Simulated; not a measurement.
Computed results, one entry a study.

```
! title: NaSnF3 (model cell, started as cubic perovskite with Sn in the octahedra): from the cell to its phonons
! method: DFT LDA, scalar-relativistic, plane waves, PAW; PAW set soft_1
! program: unnamed code
! settings of one run: cutoff 420 eV, 12×12×12 k-mesh, 2×2×2 q-mesh, fixed occupations, PAW set soft 1
! cost: 7 runs, 12 min in all on 4 threads of Arm Neoverse V2, shared host (the runs of this entry)
! notes: The structure was built from a prototype and need not be the compound’s stable phase. The program’s warnings: metallic iterate and vibrations at or below zero. Spin-orbit coupling is left out, which can matter for the heavy elements here. The PAW files were made for PBE and serve the other functionals too. The starting cell was built on a prototype and not taken from a measurement, so the phase need not exist. With the macroscopic field of the longitudinal modes the top of the zone-centre spectrum lies at 375 cm⁻¹, against 156 cm⁻¹ without it. These are harmonic frequencies at zero temperature: [rest of the remark cut]
! space group after relaxation (within 0.01 Å): Pm-3m
! volume per atom: 18.8 Å³
! gap on the k-mesh: 0.433 eV
! highest optical mode at the zone centre (no LO-TO term): 156 cm⁻¹
! top of the zone-centre spectrum with the field: 375 cm⁻¹
! lowest optical zone-centre mode: -193 cm⁻¹
! mean high-frequency dielectric constant: 4.08
! largest Born charge (third of the trace): 3.43 e
! lowest mode on the q mesh (acoustic modes at Γ apart): -193 cm⁻¹
! highest frequency on the path or at a solved wavevector: 395 cm⁻¹
! imaginary modes on the 2×2×2 q mesh: yes
CELL_PARAMETERS angstrom
4.54991 0.00000 0.00000
0.00000 4.54991 0.00000
0.00000 0.00000 4.54991
ATOMIC_POSITIONS crystal
Na 0.00000 0.00000 0.00000
Sn 0.50000 0.50000 0.50000
F 0.50000 0.50000 0.00000
F 0.50000 0.00000 0.50000
F 0.00000 0.50000 0.50000
```

[Logs are printed without paths, hosts, clocks, repeated set-up lines and the standing remarks that a program may print on its own settings, such as how far it seeks lower states.]

[Hosts, paths, dates, database ids (printed as entryN), source tags and the programs' standing remarks are cut or masked in the printed files.]
